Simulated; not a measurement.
# N on Ta(110): change of the work function

Aim: the work function of Ta(110) at several coverages of N (hollow site), and the dipole that each adsorbate carries.

Program: an electronic-structure code. Level of theory: plane-wave DFT, PBEsol, built-in PAW, in the first sound run; inputs show where later runs differ. Results are calculated unless marked as measured.

### Step 1. The starting structure

The cell holds 4 atoms: 4 Ta. Cell: a = 2.867 Å, b = 2.867 Å, c = 25.022 Å, α = 90.0°, β = 90.0°, γ = 70.5°. Vacuum lies along c.

### Step 2. The clean slab

The bare slab comes first, as the zero from which every change is counted. The two lowest layers are held at bulk places and the upper ones relax. The dipole correction removes the false field that a one-sided slab makes across the periodic vacuum, so each face gets a flat vacuum level of its own.

Contents of input.yaml:

```yaml
crystal:
  lattice:
    - [2.3405234457, -1.655, 0.0]
    - [2.3405234457, 1.655, 0.0]
    - [0.0, 0.0, 25.0215703372]
  atoms:
    - { symbol: Ta, position: [0.0, 0.0, 0.3596896549] }
    - { symbol: Ta, position: [0.5, 0.5, 0.453229885] }
    - { symbol: Ta, position: [0.0, 0.0, 0.546770115] }
    - { symbol: Ta, position: [0.5, 0.5, 0.6403103451] }
kpoints:
  mp_grid: { grid: [11, 11, 1] }
hamiltonian:
  xc: pbesol
scf:
  occupations: { method: fermi_dirac, width: 0.1 }
  convergence: { dr2_threshold: 1.0e-08 }
efield:
  axis: 3
  dipole_correction: true
  ramp_position: 0.97
  ramp_width: 0.06
relax:
  f_tol: 0.02
  max_steps: 60
  constraints: [{ sites: [0, 1] }]
output:
  write_potential: true
  write_density: true
  volumetric_format: npy
```

The run is started by

```console
dft run input.yaml --threads 4 --pin off --max-ram 12288MiB --backend cpu --events-out ev --progress --plain --runs-dir out
```

Numbers of over 12 decimals in the logs are rounded to 6 here.

The log of the run:

```text
Engine: dft, aarch64-unknown-linux-gnu
Pseudopotentials: kind: paw
Pseudopotential: Ta, paw, valence charge 13, recommended cutoff 420 eV (normal), Ta.paw
Functional definition: PBEsol
  exchange = pbesol_x
  correlation = pbesol_c
Crystal: 4 atoms, lattice volume = 193.845 Å³
Basis set: ecut = 420 eV, 3793 PW (Γ), exchange–correlation on 40×40×360 points (8 copies of the dense FFT grid, shifted against one another)
Bands: 32, of which v1, the nominal top of the filled ones, is band 26 counted from 1 (25 counted from 0)
Symmetry: 4 space group operations
k-points: 36 of 121
Non-local potential: Ta, projectors of the file, l = 0: 3, l = 1: 2, l = 2: 2, l = 3: 1
PAW form: soft (Blöchl's): semilocal exchange-correlation on the pseudo side does not see the compensation charge
PAW frozen core: Ta, regenerated for the run's functional, and the local potential with it (the file was generated under x = pbe(κ = 0.804, μ = 0.219515), c = pbe(β = 0.066725))
PAW one-centre angular grid: Ta, 590 points (default); XC on 64 Gauss nodes
Initial density: superposition of atomic densities (neutral atoms: chi_scale 0, normalization atom), corrected by the library's trained network
Initial wavefunctions: pseudopotential atomic-orbital guess
Functional: x = pbesol(κ = 0.804, μ = 0.123457), c = pbesol(β = 0.046)
SCF iter   1: F=—  HF=-39223.493536 eV  |F-HF|=—  |Δ(HF+E_count)|=         —  Δρ=6.21e-3  dr2=1.59e0  ethr=1.77e-3  p=0.000 e·Å  D=2.87e-15 V/Å  ΔV_dip=-0.00 eV  dr2_dipole=1.07e-8  V_vac-E_F(+/−)=5.15/5.15 eV  ⟨swp⟩=7.3  Hψ=5602  notcnv=0
efield: sawtooth ramp at fractional position 0.9700 (set: `efield.ramp_position`, or a place that a band, a saddle search or an elastic batch's reference lends), width 0.0600; the density the first Hamiltonian is built on has a dipole p = 0.000 e·Å; the dipole correction subtracts the counter field D = 2.87e-15 V/Å, which shifts the + side's vacuum level by -0.00 eV against the − side's; the planar-averaged density in the ramp window peaks in size at 1.7e-5 e/Å³
preconditioner: auto → LDOS  [metal: Δε(μ)=0.021 eV  Ē_g=3.859 eV  σ=0.100 eV  W_gap=0.05  n_scr=16 (ndim 8)  ℏωp=11.9 eV  f_vac=0.544  D(μ)=5.12/eV (n_scr^D=16)  β→1.0]
SCF iter   2: F=—  HF=-39223.441229 eV  |F-HF|=—  |Δ(HF+E_count)|=   5.23e-2  Δρ=1.91e-3  dr2=2.99e-2  ethr=1.77e-3  p=-0.000 e·Å  D=-3.77e-7 V/Å  ΔV_dip=0.00 eV  dr2_dipole=1.63e-7  V_vac-E_F(+/−)=4.91/4.91 eV  ⟨swp⟩=2.1  Hψ=1498  notcnv=0
SCF iter   3: F=—  HF=-39223.440761 eV  |F-HF|=—  |Δ(HF+E_count)|=   4.68e-4  Δρ=4.94e-4  dr2=3.60e-3  ethr=5.76e-5  p=-0.000 e·Å  D=-4.84e-6 V/Å  ΔV_dip=0.00 eV  dr2_dipole=1.07e-10  V_vac-E_F(+/−)=4.93/4.93 eV  ⟨swp⟩=2.1  Hψ=1522  notcnv=0
SCF iter   4: F=—  HF=-39223.440728 eV  |F-HF|=—  |Δ(HF+E_count)|=   3.29e-5  Δρ=1.36e-4  dr2=4.06e-5  ethr=6.92e-6  p=-0.000 e·Å  D=-2.17e-6 V/Å  ΔV_dip=0.00 eV  dr2_dipole=1.69e-10  V_vac-E_F(+/−)=4.91/4.91 eV  ⟨swp⟩=2.0  Hψ=1470  notcnv=0
SCF iter   5: F=—  HF=-39223.440729 eV  |F-HF|=—  |Δ(HF+E_count)|=   1.24e-6  Δρ=4.40e-5  dr2=6.06e-6  ethr=7.81e-8  p=-0.000 e·Å  D=-1.35e-6 V/Å  ΔV_dip=0.00 eV  dr2_dipole=5.76e-12  V_vac-E_F(+/−)=4.91/4.91 eV  ⟨swp⟩=3.2  Hψ=2360  notcnv=0
SCF iter   6: F=—  HF=-39223.440608 eV  |F-HF|=—  |Δ(HF+E_count)|=   1.21e-4  Δρ=1.61e-5  dr2=8.07e-7  ethr=1.17e-8  p=-0.000 e·Å  D=-6.42e-7 V/Å  ΔV_dip=0.00 eV  dr2_dipole=1.17e-12  V_vac-E_F(+/−)=4.91/4.91 eV  ⟨swp⟩=2.1  Hψ=1827  notcnv=0
SCF iter   7: F=—  HF=-39223.440608 eV  |F-HF|=—  |Δ(HF+E_count)|=   2.46e-7  Δρ=3.76e-6  dr2=2.45e-8  ethr=1.55e-9  p=-0.000 e·Å  D=-3.25e-7 V/Å  ΔV_dip=0.00 eV  dr2_dipole=9.32e-14  V_vac-E_F(+/−)=4.91/4.91 eV  ⟨swp⟩=2.1  Hψ=1728  notcnv=0
SCF iter   8: F=-39223.440608 eV  HF=-39223.440608 eV  |F-HF|=6.11e-9  |Δ(HF+E_count)|=   4.65e-8  Δρ=8.99e-7  dr2=2.17e-9  ethr=1.92e-11  p=-0.000 e·Å  D=-1.37e-7 V/Å  ΔV_dip=0.00 eV  dr2_dipole=1.03e-14  V_vac-E_F(+/−)=4.91/4.91 eV  ⟨swp⟩=11.1  Hψ=8735  notcnv=0
SCF 1 converged in 8 iterations: F = -39223.440608 eV  dr2 = 2.17e-9
  greatest PAW one-centre occupation: 1.000 electrons in one spin orbital (limit 2), on the Ta atom at site 1 (counted from 0), in its partial waves of l = 0
relax step   1: F+E_penalty+E_count = -39223.44060827 eV  Δ(F+E_penalty+E_count) = +0.000e0 eV  max|allowed force component| = 7.405e-1 eV/Å  Δτ_max = 0.0000 Å  (8 SCF iters, accepted)
Initial density: handed on by an earlier stage of this run
Initial wavefunctions: those handed on with the density
iter 1 solved again at ethr=2.65e-3 eV; its pass at ethr=3.10e-3 eV (dr2=1.38e0 eV) is discarded
SCF iter   1: F=—  HF=-39223.598924 eV  |F-HF|=—  |Δ(HF+E_count)|=         —  Δρ=1.02e-2  dr2=1.23e0  ethr=2.65e-3  p=0.000 e·Å  D=7.78e-7 V/Å  ΔV_dip=-0.00 eV  dr2_dipole=1.80e-2  V_vac-E_F(+/−)=4.94/4.94 eV  ⟨swp⟩=1.0  Hψ=4673  notcnv=0
efield: sawtooth ramp at fractional position 0.9700 (set: `efield.ramp_position`, or a place that a band, a saddle search or an elastic batch's reference lends), width 0.0600; the density the first Hamiltonian is built on has a dipole p = 0.000 e·Å; the dipole correction subtracts the counter field D = 7.78e-7 V/Å, which shifts the + side's vacuum level by -0.00 eV against the − side's; the planar-averaged density in the ramp window peaks in size at 9.2e-6 e/Å³
preconditioner: auto → LDOS  [metal: Δε(μ)=0.022 eV  Ē_g=3.964 eV  σ=0.100 eV  W_gap=0.05  n_scr=16 (ndim 8)  ℏωp=11.9 eV  f_vac=0.554  D(μ)=4.69/eV (n_scr^D=16)  β→1.0]
SCF iter   2: F=—  HF=-39223.532462 eV  |F-HF|=—  |Δ(HF+E_count)|=   6.65e-2  Δρ=6.04e-3  dr2=3.46e-1  ethr=2.37e-3  p=0.015 e·Å  D=1.43e-2 V/Å  ΔV_dip=-0.36 eV  dr2_dipole=6.75e-4  V_vac-E_F(+/−)=4.55/4.90 eV  ⟨swp⟩=3.0  Hψ=1841  notcnv=0
SCF iter   3: F=—  HF=-39223.495191 eV  |F-HF|=—  |Δ(HF+E_count)|=   3.73e-2  Δρ=1.78e-3  dr2=2.92e-2  ethr=6.66e-4  p=0.007 e·Å  D=6.17e-3 V/Å  ΔV_dip=-0.15 eV  dr2_dipole=6.54e-4  V_vac-E_F(+/−)=4.77/4.92 eV  ⟨swp⟩=2.8  Hψ=2126  notcnv=0
SCF iter   4: F=—  HF=-39223.490802 eV  |F-HF|=—  |Δ(HF+E_count)|=   4.39e-3  Δρ=3.93e-4  dr2=5.87e-4  ethr=5.62e-5  p=0.007 e·Å  D=6.50e-3 V/Å  ΔV_dip=-0.16 eV  dr2_dipole=2.24e-5  V_vac-E_F(+/−)=4.75/4.91 eV  ⟨swp⟩=2.9  Hψ=2065  notcnv=0
SCF iter   5: F=—  HF=-39223.490925 eV  |F-HF|=—  |Δ(HF+E_count)|=   1.23e-4  Δρ=1.23e-4  dr2=3.88e-5  ethr=1.13e-6  p=0.007 e·Å  D=6.22e-3 V/Å  ΔV_dip=-0.16 eV  dr2_dipole=6.32e-9  V_vac-E_F(+/−)=4.76/4.91 eV  ⟨swp⟩=2.2  Hψ=1628  notcnv=0
[...]
preconditioner: auto → LDOS  [metal: Δε(μ)=0.055 eV  Ē_g=3.928 eV  σ=0.100 eV  W_gap=0.14  n_scr=16 (ndim 8)  ℏωp=11.9 eV  f_vac=0.553  D(μ)=4.79/eV (n_scr^D=16)  β→1.0]
SCF iter   2: F=—  HF=-39223.511786 eV  |F-HF|=—  |Δ(HF+E_count)|=   3.32e-2  Δρ=2.44e-3  dr2=3.48e-2  ethr=2.17e-3  p=0.005 e·Å  D=4.72e-3 V/Å  ΔV_dip=-0.12 eV  dr2_dipole=3.69e-3  V_vac-E_F(+/−)=4.79/4.91 eV  ⟨swp⟩=2.0  Hψ=1254  notcnv=0
SCF iter   3: F=—  HF=-39223.507668 eV  |F-HF|=—  |Δ(HF+E_count)|=   4.12e-3  Δρ=1.54e-3  dr2=1.62e-2  ethr=6.69e-5  p=0.005 e·Å  D=5.08e-3 V/Å  ΔV_dip=-0.13 eV  dr2_dipole=6.74e-7  V_vac-E_F(+/−)=4.80/4.93 eV  ⟨swp⟩=3.1  Hψ=2347  notcnv=0
SCF iter   4: F=—  HF=-39223.504672 eV  |F-HF|=—  |Δ(HF+E_count)|=   3.00e-3  Δρ=5.83e-4  dr2=2.58e-3  ethr=3.12e-5  p=0.005 e·Å  D=4.30e-3 V/Å  ΔV_dip=-0.11 eV  dr2_dipole=2.21e-7  V_vac-E_F(+/−)=4.82/4.93 eV  ⟨swp⟩=2.2  Hψ=1552  notcnv=0
SCF iter   5: F=—  HF=-39223.504301 eV  |F-HF|=—  |Δ(HF+E_count)|=   3.71e-4  Δρ=1.13e-4  dr2=1.16e-4  ethr=4.96e-6  p=0.004 e·Å  D=3.89e-3 V/Å  ΔV_dip=-0.10 eV  dr2_dipole=1.68e-7  V_vac-E_F(+/−)=4.83/4.93 eV  ⟨swp⟩=2.1  Hψ=1604  notcnv=0
SCF iter   6: F=—  HF=-39223.504291 eV  |F-HF|=—  |Δ(HF+E_count)|=   9.99e-6  Δρ=2.70e-5  dr2=7.99e-6  ethr=2.24e-7  p=0.004 e·Å  D=3.73e-3 V/Å  ΔV_dip=-0.09 eV  dr2_dipole=4.85e-10  V_vac-E_F(+/−)=4.83/4.93 eV  ⟨swp⟩=2.4  Hψ=1852  notcnv=0
SCF iter   7: F=—  HF=-39223.504150 eV  |F-HF|=—  |Δ(HF+E_count)|=   1.41e-4  Δρ=6.38e-6  dr2=1.09e-7  ethr=1.54e-8  p=0.004 e·Å  D=3.63e-3 V/Å  ΔV_dip=-0.09 eV  dr2_dipole=8.12e-9  V_vac-E_F(+/−)=4.83/4.93 eV  ⟨swp⟩=2.1  Hψ=1778  notcnv=0
SCF iter   8: F=-39223.504150 eV  HF=-39223.504150 eV  |F-HF|=1.75e-8  |Δ(HF+E_count)|=   3.87e-8  Δρ=1.57e-6  dr2=5.36e-9  ethr=1.92e-11  p=0.004 e·Å  D=3.61e-3 V/Å  ΔV_dip=-0.09 eV  dr2_dipole=1.03e-11  V_vac-E_F(+/−)=4.83/4.93 eV  ⟨swp⟩=11.9  Hψ=9652  notcnv=0
SCF 3 converged in 8 iterations: F = -39223.504150 eV  dr2 = 5.36e-9
  greatest PAW one-centre occupation: 1.000 electrons in one spin orbital (limit 2), on the Ta atom at site 2 (counted from 0), in its partial waves of l = 0
relax step   3: F+E_penalty+E_count = -39223.50415037 eV  Δ(F+E_penalty+E_count) = -1.334e-2 eV  max|allowed force component| = 2.422e-1 eV/Å  Δτ_max = 0.0949 Å  (8 SCF iters, accepted)
[...]
relax step   4: F+E_penalty+E_count = -39223.50852736 eV  Δ(F+E_penalty+E_count) = -4.377e-3 eV  max|allowed force component| = 2.053e-2 eV/Å  Δτ_max = 0.0359 Å  (8 SCF iters, accepted)
SCF iter   1: F=—  HF=-39223.508725 eV  |F-HF|=—  |Δ(HF+E_count)|=         —  Δρ=2.43e-4  dr2=1.65e-3  ethr=3.07e-5  p=0.004 e·Å  D=3.80e-3 V/Å  ΔV_dip=-0.10 eV  dr2_dipole=3.10e-4  V_vac-E_F(+/−)=4.82/4.92 eV  ⟨swp⟩=1.6  Hψ=1809  notcnv=0
efield: sawtooth ramp at fractional position 0.9700 (set: `efield.ramp_position`, or a place that a band, a saddle search or an elastic batch's reference lends), width 0.0600; the density the first Hamiltonian is built on has a dipole p = 0.004 e·Å; the dipole correction subtracts the counter field D = 3.80e-3 V/Å, which shifts the + side's vacuum level by -0.10 eV against the − side's; the planar-averaged density in the ramp window peaks in size at 6.1e-6 e/Å³
preconditioner: auto → LDOS  [metal: Δε(μ)=0.043 eV  Ē_g=3.899 eV  σ=0.100 eV  W_gap=0.11  n_scr=16 (ndim 8)  ℏωp=11.9 eV  f_vac=0.553  D(μ)=5.06/eV (n_scr^D=16)  β→1.0]
SCF iter   2: F=—  HF=-39223.508689 eV  |F-HF|=—  |Δ(HF+E_count)|=   3.55e-5  Δρ=6.44e-5  dr2=2.34e-5  ethr=3.18e-6  p=0.004 e·Å  D=3.77e-3 V/Å  ΔV_dip=-0.09 eV  dr2_dipole=2.13e-6  V_vac-E_F(+/−)=4.83/4.92 eV  ⟨swp⟩=1.0  Hψ=1440  notcnv=0
SCF iter   3: F=—  HF=-39223.508679 eV  |F-HF|=—  |Δ(HF+E_count)|=   1.04e-5  Δρ=4.02e-5  dr2=1.14e-5  ethr=4.50e-8  p=0.004 e·Å  D=3.81e-3 V/Å  ΔV_dip=-0.10 eV  dr2_dipole=4.24e-7  V_vac-E_F(+/−)=4.82/4.92 eV  ⟨swp⟩=3.1  Hψ=2202  notcnv=0
SCF iter   4: F=—  HF=-39223.508677 eV  |F-HF|=—  |Δ(HF+E_count)|=   1.50e-6  Δρ=6.81e-6  dr2=2.61e-7  ethr=2.19e-8  p=0.004 e·Å  D=3.81e-3 V/Å  ΔV_dip=-0.10 eV  dr2_dipole=2.23e-8  V_vac-E_F(+/−)=4.82/4.92 eV  ⟨swp⟩=2.0  Hψ=1678  notcnv=0
SCF iter   5: F=—  HF=-39223.508554 eV  |F-HF|=—  |Δ(HF+E_count)|=   1.23e-4  Δρ=1.83e-6  dr2=1.92e-8  ethr=5.03e-10  p=0.004 e·Å  D=3.82e-3 V/Å  ΔV_dip=-0.10 eV  dr2_dipole=3.66e-10  V_vac-E_F(+/−)=4.82/4.92 eV  ⟨swp⟩=2.9  Hψ=2228  notcnv=0
SCF iter   6: F=-39223.508554 eV  HF=-39223.508554 eV  |F-HF|=2.61e-9  |Δ(HF+E_count)|=   1.88e-8  Δρ=5.50e-7  dr2=1.04e-9  ethr=1.92e-11  p=0.004 e·Å  D=3.83e-3 V/Å  ΔV_dip=-0.10 eV  dr2_dipole=1.83e-11  V_vac-E_F(+/−)=4.82/4.92 eV  ⟨swp⟩=10.3  Hψ=8294  notcnv=0
SCF 5 converged in 6 iterations: F = -39223.508554 eV  dr2 = 1.04e-9
relax step   5: F+E_penalty+E_count = -39223.50855402 eV  Δ(F+E_penalty+E_count) = -2.666e-5 eV  max|allowed force component| = 9.771e-4 eV/Å  Δτ_max = 0.0033 Å  (6 SCF iters, accepted)
NSCF: frozen V_eff on 36 k-points
the band table was solved once a step of the walk had ended and its energy, with any forces and stress, was formed, with the checks that follow a solve (5832 applications of the Hamiltonian). They found nothing against the state; the energy, forces and stress were not computed again (output.eigenvalues in the input reference)
SCF converged after 6 iterations
Free energy (F): -39223.508554 eV
Harris-Foulkes:  -39223.508554 eV  (|F-HF|=2.61e-9)
Internal energy: -39223.340694 eV  (E = F + TS)
E sigma→0 (E₀):  -39223.424624 eV
Entropy (-TS):   -0.167860 eV (-41.965 meV/atom)
Fermi energy:    3.986528 eV
Dipole field:    D = 0.003836 V/Å  (p = 0.004109 e·Å, saw-weighted, corrected)
Work function:   Φ+ = 4.8230 eV   Φ− = 4.9190 eV
Levels:          The Fermi level and band energies are counted from a zero that moves with the ramp; work functions are not
--- Per-component energies (eV) ---
  E_band       = -1180.900470
  E_kinetic    = 1459.089631
  E_local      = -56548.324861  (includes V_loc(G=0)·N_el)
  E_nonlocal   = 70.926299
  E_hartree    = 27553.642109
  E_xc         = -863.949367
  E_vxc        = -810.049444  (∫ρ·V_xc dr)
  E_paw        = -33089.690477  (= ΣΔE_a)
  E_vpaw       = -459.838014  (= ΣTr[D̂ρ^β])
  E_aug_tail   = 0.000546  (compensation charges beyond the density's cutoff)
  E_efield     = 0.000008  (sawtooth field / dipole correction)
  E_vefield    = 0.012096  (∫n·V_field dr)
  E_ewald      = 22194.110832
  E_core_change = 0.854586  (= ΣΔE_core)
  E_smearing   = -0.167860  (= −TS)
  E_closure    = -0.000000  (closes the sum)
  Σ components = -39223.508554   (vs F -39223.508554, Δ=0.00e0)
--- Forces (eV/Å), atoms counted from 1 ---
  atom   1  Ta     0.00000000     0.00000000     0.73788562
  atom   2  Ta     0.00000000     0.00000000    -0.73651551
  atom   3  Ta     0.00000000     0.00000000    -0.00038139
  atom   4  Ta     0.00000000     0.00000000    -0.00097715
  max |Σ_I F_I| component: 1.16e-5 eV/Å
--- Band table (eV; the first three rows and the last of 36) ---
  k-point 0: bands = [... 22 lower, 3.4723, 3.6659, 3.7853, 4.3702, 4.4707, 4.6492, 4.8248, 5.4293, ... 2 higher]
  k-point 1: bands = [... 22 lower, 3.3730, 3.6377, 3.7659, 4.1102, 4.3768, 4.7070, 4.9483, 5.0802, ... 2 higher]
  k-point 2: bands = [... 22 lower, 3.1898, 3.4427, 3.6062, 3.7283, 3.9633, 4.2920, 5.2641, 5.3723, ... 2 higher]
  k-point 35: bands = [... 22 lower, 2.5474, 3.2140, 3.7725, 5.3427, 5.4951, 6.1712, 6.4908, 6.7438, ... 2 higher]
--- Relaxed structure (5 steps of the walk, 5 accepted, 0 SCFs on fresh bases) ---
  F+E_penalty+E_count = -39223.50855402 eV   max|allowed force component| = 9.771e-4 eV/Å
  atoms:
    - { symbol: Ta, position: [0.0, 0.0, 0.3596896549] }
    - { symbol: Ta, position: [0.5, 0.5, 0.453230] }
    - { symbol: Ta, position: [0.0, 0.0, 0.544825] }
    - { symbol: Ta, position: [0.5, 0.5, 0.632573] }
```

The job ended after 23 s (4 threads of Arm Neoverse V1, shared host; peak memory 0.55 GiB).

The steps of the relaxation:

```tsv
step	energy less that of the first step (eV)	largest force component (eV/Å)
1	0.0000	0.7405
2	-0.0502	0.6380
3	-0.0635	0.2422
4	-0.0679	0.0205
5	-0.0679	0.0010
```

Forces are held to the 4 operations that the run works with; a distortion that breaks them can't arise in this run.

The atoms that moved most (Å):

```tsv
atom	dx	dy	dz	length
Ta4	0.000	0.000	-0.194	0.194
Ta3	0.000	0.000	-0.049	0.049
```

The relaxed structure:

```xyz
4
Lattice="2.3405 -1.6550 0.0000 2.3405 1.6550 0.0000 0.0000 0.0000 25.0216" Properties=species:S:1:pos:R:3
Ta    0.0000    0.0000    9.0000
Ta    2.3405    0.0000   11.3405
Ta    0.0000    0.0000   13.6324
Ta    2.3405    0.0000   15.8280
```

Numbers from this step:

```yaml
energy_at_zero_smearing: -39223.4246 eV
work_function_upper_face: 4.823 eV
work_function_lower_face: 4.919 eV
dipole_along_the_normal: 0.004109 e·Å
step_between_the_vacuum_levels: -0.09597 eV
```

Running mean over 2.341 Å of the planar mean; the ramp of the sawtooth is left out. Electron's electrostatic potential energy less the Fermi level against z:

```tsv
z (Å)	electron's electrostatic potential energy less the Fermi level (eV)
3.5	4.92
4.0	4.92
4.5	4.91
5.0	4.90
5.5	4.86
6.0	4.73
6.5	4.32
7.0	3.07
7.5	-0.126
8.0	-5.10
8.5	-8.81
9.0	-10.0
9.5	-10.0
10.0	-9.93
10.5	-9.88
11.0	-9.87
11.5	-9.95
12.0	-10.2
12.5	-10.3
13.0	-10.2
13.5	-10.0
14.0	-10.4
14.5	-11.1
15.0	-11.2
15.5	-10.6
16.0	-9.92
16.5	-7.86
17.0	-3.41
17.5	1.19
18.0	3.58
18.5	4.43
19.0	4.70
19.5	4.79
20.0	4.81
20.5	4.82
21.0	4.82
21.5	4.82
```

The relaxation took 5 steps and lowered the energy by 0.068 eV; the largest force on the free atoms ends at 9.8e-4 eV/Å.

The work function of the upper face is 4.82 eV.

(Part 1 of 5 ends here.)

[Logs are printed without paths, hosts, clocks, repeated set-up lines and the standing remarks that a program may print on its own settings, such as how far it seeks lower states.]

[Hosts, paths, dates, database ids (printed as entryN), source tags and the programs' standing remarks are cut or masked in the printed files.]

[Maps of the electrostatic potential energy from the program leave out the sawtooth potential of an applied field or a dipole correction, so their vacuum need not be flat; planar profiles and work functions include it.]
